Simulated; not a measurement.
# Simulated STM of Au(110)-(1x2)-Bi surface alloy, part 4 of 4

Wanted: filled- and empty-state images of Au(110)-(1x2)-Bi surface alloy.

Plane-wave DFT, LDA, built-in PAW (the session's first sound run).

So far, work function, upper face (eV): step 2 (relaxation, LDA) 4.38; step 3 (images and spectra, LDA) 4.35; step 4 (another functional: hamiltonian.xc = "rpbe") 3.86; step 5 (another functional: hamiltonian.xc = "pbe") 4.01.

## (6) Varying the input

This step: plane-wave DFT, LDA, built-in PAW; Tersoff-Hamann images.

A run with a changed input: it repeats the earlier run that gave the images with kpoints.mp_grid.grid from [8, 20, 1] to [2, 5, 1]; its output block differs too.

Contents of input.yaml:

```yaml
crystal:
  lattice:
    - [8.16, 0.0, 0.0]
    - [0.0, 2.8849956672, 0.0]
    - [0.0, 0.0, 23.2619913345]
  atoms:
    - { symbol: Au, position: [0.0, 0.0, 0.365402939] }
    - { symbol: Au, position: [0.5, 0.0, 0.365402939] }
    - { symbol: Au, position: [0.25, 0.5, 0.427413874] }
    - { symbol: Au, position: [0.75, 0.5, 0.427413874] }
    - { symbol: Au, position: [0.0, 0.0, 0.4856631451] }
    - { symbol: Au, position: [0.5, 0.0, 0.489604018] }
    - { symbol: Au, position: [0.2496054427, 0.5, 0.5518457372] }
    - { symbol: Au, position: [0.7503945573, 0.5, 0.5518457372] }
    - { symbol: Au, position: [0.0, 0.0, 0.6049325571] }
    - { symbol: Bi, position: [0.5, 0.0, 0.6196557633] }
kpoints:
  mp_grid: { grid: [2, 5, 1] }
hamiltonian:
  xc: lda
scf:
  occupations: { method: fermi_dirac, width: 0.05 }
  convergence: { dr2_threshold: 1.0e-09 }
  n_extra_bands: 22
efield:
  axis: 3
  dipole_correction: true
  ramp_position: 0.97
  ramp_width: 0.06
output:
  band_densities: [{ e_range: [-0.5, 0] }, { e_range: [0, 0.5] }]
  write_potential: true
  write_density: true
  volumetric_format: npy
```

Started as:

```bash
$ dft run input.yaml --threads 4 --pin off --max-ram 6144MiB --backend cpu --events-out ev --progress --plain --runs-dir out
```

Numbers of over 12 decimals in the logs are rounded to 6 here.

What it wrote:

```text
[...]
Crystal: 10 atoms, lattice volume = 547.624 Å³
Basis set: ecut = 420 eV, 10711 PW (Γ)
Bands: 115, of which v1, the nominal top of the filled ones, is band 93 counted from 1 (92 counted from 0)
Symmetry: 4 space group operations
[...]
k-points: 6 of 10
[...]
SCF iter   1: F=—  HF=-127867.092855 eV  |F-HF|=—  |Δ(HF+E_count)|=         —  Δρ=5.13e-3  dr2=6.68e-1  ethr=1.77e-3  p=0.068 e·Å  D=2.23e-2 V/Å  ΔV_dip=-0.52 eV  dr2_dipole=2.33e-1  V_vac-E_F(+/−)=4.53/5.05 eV  ⟨swp⟩=8.5  Hψ=3177  notcnv=0  defer=40
[...]
SCF iter  12: F=-127867.025193 eV  HF=-127867.025193 eV  |F-HF|=9.02e-10  |Δ(HF+E_count)|=   1.63e-8  Δρ=2.15e-7  dr2=4.85e-10  ethr=1.00e-12  p=0.142 e·Å  D=4.68e-2 V/Å  ΔV_dip=-1.09 eV  dr2_dipole=6.15e-11  V_vac-E_F(+/−)=4.40/5.48 eV  ⟨swp⟩=16.5  Hψ=3160  notcnv=0
SCF 1 converged in 12 iterations: F = -127867.025193 eV  dr2 = 4.85e-10
[...]
SCF converged after 12 iterations
Free energy (F): -127867.025193 eV
[...]
Internal energy: -127866.994776 eV  (E = F + TS)
E sigma→0 (E₀):  -127867.009984 eV
Entropy (-TS):   -0.030417 eV (-3.042 meV/atom)
Fermi energy:    2.958651 eV
Dipole field:    D = 0.046775 V/Å  (p = 0.141559 e·Å, saw-weighted, corrected)
Work function:   Φ+ = 4.3957 eV   Φ− = 5.4838 eV
[...]
--- Band table (eV; the first three rows and the last of 6) ---
  k-point 0: bands = [... 89 lower, 1.2552, 1.3134, 1.4217, 1.5694, 2.0013, 2.5787, 3.5737, 4.1494, ... 18 higher]
  k-point 1: bands = [... 89 lower, 1.3546, 1.5129, 2.1254, 2.3751, 2.6511, 4.0786, 4.2818, 4.9967, ... 18 higher]
  k-point 2: bands = [... 89 lower, 1.9303, 2.2469, 2.6498, 3.8725, 4.1760, 4.1946, 5.1461, 5.6405, ... 18 higher]
  k-point 5: bands = [... 89 lower, 1.7013, 2.3848, 2.9727, 4.2879, 4.7804, 4.9537, 5.5945, 5.6359, ... 18 higher]
--- Band densities, each state counted as filled ---
  window                                       electrons  max residual (eV)  cut levels
  e_range: [-0.5, 0]                            1.400000             2.4e-6           0
  e_range: [0, 0.5]                             0.800000             2.1e-5           0
```

It took 16 s on 4 threads of Arm Neoverse V1, shared host; peak memory 1.5 GiB.

| quantity | this run | earlier run | difference |
| --- | --- | --- | --- |
| work function, upper face (eV) | 4.396 | 4.352 | 0.044 |
| work function, lower face (eV) | 5.484 | 5.401 | 0.083 |
| dipole along the normal (e·Å) | 0.1416 | 0.1364 | 0.0051 |
| decay constant at -0.5 V (Å⁻¹) | 1.243 | 1.192 | 0.052 |
| corrugation at -0.5 V, setpoint from 3 Å (Å) | 0.9901 | 0.9306 | 0.060 |
| decay constant at +0.5 V (Å⁻¹) | 1.169 | 1.095 | 0.074 |

What moves beyond 0.01 in its unit (for the dipole 0.5 % and 5e-5 e·Å, for corrugations under 0.1 Å a tenth of their size): work function, lower face (+0.083 eV), dipole along the normal (+0.00511 e·Å), decay constant at +0.5 V (+0.0738 Å⁻¹), corrugation at -0.5 V, setpoint from 3 Å (+0.0595 Å) and decay constant at -0.5 V (+0.0516 Å⁻¹), among others.

The change shows in the results, which are not taken further.

## (7) Varying the input

An input spoilt on purpose, to show how the run answers: it repeats the earlier run that gave the images with scf.occupations from method: fermi_dirac, width: 0.05 removed, and scf.max_iter set to 50; its output block differs too.

Changes to input.yaml since step 6:

```diff
@@ -17,3 +17,3 @@
 kpoints:
-  mp_grid: { grid: [2, 5, 1] }
+  mp_grid: { grid: [8, 20, 1] }
 hamiltonian:
@@ -21,5 +21,5 @@
 scf:
-  occupations: { method: fermi_dirac, width: 0.05 }
   convergence: { dr2_threshold: 1.0e-09 }
   n_extra_bands: 22
+  max_iter: 50
 efield:
```

What it wrote:

```text
Error: YAML parse error: `scf.occupations.method` is required: fixed only where the cell keeps a band gap throughout the run, explicit beside scf.occupations.values (under evaluate: without them), else a smearing such as fermi_dirac (scf.occupations.width is optional; its entry in the input reference gives the default)
```

Elapsed: 0.02 s, on 4 threads; peak memory 0.022 GiB.

The program refused the input before any cycle.

The program's message: “Error: YAML parse error: `scf.occupations.method` is required: fixed only where the cell keeps a band gap throughout the run, explicit beside scf.occupations.values (under evaluate: without them), els …”

The fault put into the input: no occupation method.

## (8) Results

```
work function                                                       : 4.35 eV
filled states, sample bias -0.1 V, setpoint the mean density at 3 Å : corrugation 0.83 Å, highest over Bi
filled states, sample bias -0.1 V, setpoint the mean density at 5 Å : corrugation 0.42 Å, highest over Bi
filled states, sample bias -0.5 V, setpoint the mean density at 3 Å : corrugation 0.93 Å, highest over Bi
filled states, sample bias -0.5 V, setpoint the mean density at 5 Å : corrugation 0.68 Å, highest over Bi
filled states, sample bias -1 V, setpoint the mean density at 3 Å   : corrugation 0.91 Å, highest over Bi
filled states, sample bias -1 V, setpoint the mean density at 5 Å   : corrugation 0.66 Å, highest over Bi
empty states, sample bias +0.1 V, setpoint the mean density at 3 Å  : corrugation 0.99 Å, highest over Bi
empty states, sample bias +0.1 V, setpoint the mean density at 5 Å  : corrugation 0.67 Å, highest over Bi
empty states, sample bias +0.5 V, setpoint the mean density at 3 Å  : corrugation 0.89 Å, highest over Bi
empty states, sample bias +0.5 V, setpoint the mean density at 5 Å  : corrugation 0.69 Å, highest over Bi
empty states, sample bias +1 V, setpoint the mean density at 3 Å    : corrugation 0.73 Å, highest over Bi
empty states, sample bias +1 V, setpoint the mean density at 5 Å    : corrugation 0.45 Å, highest over Bi
```

In words: The bright spots lie over Bi in the filled states and over Bi in the empty states, with corrugations from 0.42 to 0.99 Å. Between 3 and 5 Å the density falls as exp(−2κz) with κ from 1.05 to 1.29 Å⁻¹, so the current drops by a factor of 8.2 to 13 per ångström. Windows of 0.1 eV or less hold few states of the mesh, so their images are sensitive to sampling. The Tersoff-Hamann model takes an s-wave tip and leaves out forces between tip and sample. The in-plane cell was held at the value typed in, not relaxed. Spin-orbit coupling is left out, which matters for the bands of elements this heavy.

[Logs are printed without paths, hosts, clocks, repeated set-up lines and the standing remarks that a program may print on its own settings, such as how far it seeks lower states.]

[Hosts, paths, dates, database ids (printed as entryN), source tags and the programs' standing remarks are cut or masked in the printed files.]
